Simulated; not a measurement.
# C monolayer: from the cell to its phonons, part 2 of 2

The cell of C monolayer is at rest. What are its phonons? After the zone centre comes a 7×7×1 q mesh on a 21×21×1 k mesh.

DFT LDA, scalar-relativistic, plane waves, PAW.

So far. Step 2 (Linear response at the zone centre): Before it was imposed, the acoustic sum rule was missed by 1.3e-5 eV/Å². Small misses are needed for a sound result but don't prove that mesh and cutoff are converged. The lowest optical mode is real, 898 cm⁻¹.

## Step 3: The dispersion (continued)

Tetrahedra on a 35×35×1 mesh, mean over bins of 20 cm-1. Interpolated from a 7×7×1 q mesh. Phonon density of states against wavenumber; read off at these points:

```
wavenumber (cm⁻¹)  phonon density of states (1/cm⁻¹/cell)
               10                                 0.00131
               50                                 0.00155
               90                                 0.00165
              150                                 0.00186
              190                                 0.00202
              230                                 0.00219
              270                                 0.00239
              330                                 0.00275
              370                                 0.00308
              410                                 0.00356
              450                                 0.00464
              470                                 0.00666
              490                                 0.00306
              550                                  0.0022
              590                                 0.00378
              630                                 0.00782
              670                                 0.00609
              710                                 0.00536
              770                                 0.00506
              810                                 0.00577
              850                                 0.00599
              890                                  0.0056
              950                                 0.00182
              990                                 0.00158
             1030                                 0.00126
             1070                                 0.00142
             1110                                 0.00161
             1170                                 0.00207
             1210                                 0.00262
             1250                                 0.00202
             1290                                 0.00204
             1330                                 0.00214
             1390                                 0.00552
             1430                                  0.0124
             1470                                 0.00742
             1510                                  0.0053
             1550                                 0.00691
             1570                                 0.00665
             1610                                 0.00367
             1650                                 0.00469
```

Second derivatives of the energy by pair, one row for each kind of neighbour of each atom listed. Each entry sums the pair over the periodic images of the supercell that the q mesh stands for, and in a polar crystal it holds the long-range dipole part too. Force constants by pair, by row:

```
atom  neighbour  distance (Å)  third of the trace (eV/Å²)  along the pair's line (eV/Å²)
  C1     itself             0                       48.31                              –
  C1          C         1.411                      -14.71                         -27.01
  C1          C         2.445                     -0.5433                         -4.817
  C1          C         2.823                      -0.464                         0.9698
  C1          C         3.734                      0.2851                         0.5258
  C1          C         4.234                     -0.2938                        -0.6247
  C1          C         4.889                      0.0147                        -0.1713
  C1          C         5.089                      0.0694                         0.2732
  C1          C         5.646                      0.1772                         0.5355
  C2     itself             0                       48.31                              –
  C2          C         1.411                      -14.71                         -27.01
  C2          C         2.445                     -0.5433                         -4.817
  C2          C         2.823                      -0.464                         0.9698
  C2          C         3.734                      0.2851                         0.5258
  C2          C         4.234                     -0.2938                        -0.6247
  C2          C         4.889                      0.0147                        -0.1713
  C2          C         5.089                      0.0694                         0.2732
  C2          C         5.646                      0.1772                         0.5355
```

Harmonic thermodynamic functions per atom, from the density of states. Interpolated from a 7×7×1 q mesh. Thermodynamic functions, by row:

```
T (K)  F_vib (meV/atom)  S (J/mol-atom/K)  C_V (J/mol-atom/K)
    0             173.9                 0                   0
  100             173.2             1.507               1.858
  200             170.5             3.721               5.052
  300             165.3             6.435               8.544
  400             157.1             9.336                11.7
  500               146             12.24               14.33
  600             131.8             15.04               16.41
  700             114.8              17.7               18.02
  800             95.17             20.19               19.27
  900             73.03             22.52               20.23
 1000             48.55             24.69               20.98
```

Symmetry leaves 8 wavevectors to solve. The lowest mode among them, the acoustic zeros apart, lies at q = (0, 0.143, 0) and is real, 52.4 cm⁻¹.

## Step 4: Another isotope

An isotope changes the mass and not the force constants, so no new electronic calculation is needed; the shifts show which modes move this element.

The same force constants with the mass of C changed from 12.011 to 13.003 u (phonopy, no LO-TO term). Both lists are sorted by frequency. Modes under 3 cm⁻¹ are left out. Isotope shifts, by row:

```
         q  rank  natural mass (cm⁻¹)  changed mass (cm⁻¹)
     0 0 0     4                897.8                862.9
     0 0 0     5                 1549                 1489
     0 0 0     6                 1549                 1489
0 0.1429 0     1                52.44                 50.4
0 0.1429 0     2                295.1                283.6
0 0.1429 0     3                479.5                460.8
0 0.1429 0     4                880.3                846.1
0 0.1429 0     5                 1564                 1503
0 0.1429 0     6                 1641                 1578
0 0.2857 0     1                  204                196.1
0 0.2857 0     2                509.4                489.6
0 0.2857 0     3                817.6                785.7
0 0.2857 0     4                900.3                865.2
0 0.2857 0     5                 1492                 1434
0 0.2857 0     6                 1603                 1541
0 0.4286 0     1                413.6                397.5
0 0.4286 0     2                613.9                  590
0 0.4286 0     3                689.5                662.7
0 0.4286 0     4                 1233                 1185
0 0.4286 0     5                 1442                 1386
0 0.4286 0     6                 1469                 1412
```

With one element every mode shifts by -3.89 %.

## Step 5: Results

- space group (within 0.01 Å): P6/mmm
- area per atom: 2.59 Å²
- electronic character: no gap on this mesh
- highest optical mode at the zone centre (no LO-TO term): 1549 cm⁻¹
- lowest optical zone-centre mode: 898 cm⁻¹
- lowest mode on the q mesh (acoustic modes at Γ apart): 52.4 cm⁻¹
- highest frequency on the path or at a solved wavevector: 1648 cm⁻¹
- zero-point energy per atom: 174 meV
- heat capacity at 300 K: 8.54 J/(mol atoms K)
- vibrational entropy at 300 K: 6.43 J/(mol atoms K)
- imaginary modes on the 7×7×1 q mesh: none

**Reading.** The structure is a minimum as far as tested: no mode is imaginary at the 8 irreducible wavevectors of the 7×7×1 mesh, and the softest away from the acoustic zeros lies at 52 cm⁻¹. The optical modes at Γ span 898 to 1549 cm⁻¹. With no gap, or one that is small against the smearing, the frequencies hang on the k mesh and the smearing, most of all near Kohn anomalies. In a sheet or slab the interpolated bending branch near Γ is rough, since the rotational sum rule isn't imposed. The starting cell was built on a prototype and not taken from a measurement. These are harmonic frequencies at zero temperature: anharmonic shifts, linewidths and thermal expansion are left out.

The run (DFPT phonons, LDA, C, 2 atoms, k-mesh 21×21×1, cutoff 420 eV, q-mesh 7×7×1) took 79 s on 8 threads of Arm Neoverse V2, shared host.

[Logs are printed without paths, hosts, clocks, repeated set-up lines and the standing remarks that a program may print on its own settings, such as how far it seeks lower states.]

[Hosts, paths, dates, database ids (printed as entryN), source tags and the programs' standing remarks are cut or masked in the printed files.]
